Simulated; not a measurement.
## HfSi2As4 monolayer in a perpendicular field

The cell holds 7 atoms: 4 As, 2 Si and 1 Hf. Cell: a = 3.729 Å, b = 3.729 Å, c = 27.965 Å, α = 90.0°, β = 90.0°, γ = 120.0°. Vacuum lies along c.

```yaml
method: plane-wave DFT, PBE-D3(BJ), built-in PAW (set soft_1); PAW set soft_1 (and 1 further level or step)
program: unnamed code
settings_of_one_run: cutoff 420 eV, 18×18×1 k-mesh, smearing width 0.02585 eV, 1 layers, stack HfSi2As4 monolayer, PAW set soft 1
cost: 4 runs, 3.5 min in all on 4 threads of Intel Xeon Platinum 8259CL at 2.50GHz (Skylake/Cascade Lake), shared host (the runs of this entry)
notes: The program’s warnings: xc potential rough in thin density. The main runs have no spin polarisation; a magnetic state could lie lower and would change these results. Spin-orbit coupling is left out, which matters for the bands of elements this heavy. The outer anions sit over the metal atoms, one of several polytypes of such layers and not the lowest for every compound.
gap_without_field: none
work_function_upper_face: 4.97 eV
equivalent_conductor_thickness_atoms_held: 12.0 Å
```

The induced dipole equals that of a perfect conductor 12.04 Å thick, while the outer atoms lie 9.96 Å apart. There is no gap over 0.03 eV, with or without the field.

[Logs are printed without paths, hosts, clocks, repeated set-up lines and the standing remarks that a program may print on its own settings, such as how far it seeks lower states.]

[Hosts, paths, dates, database ids (printed as entryN), source tags and the programs' standing remarks are cut or masked in the printed files.]

[Maps of the electrostatic potential energy from the program leave out the sawtooth potential of an applied field or a dipole correction, so their vacuum need not be flat; planar profiles and work functions include it.]
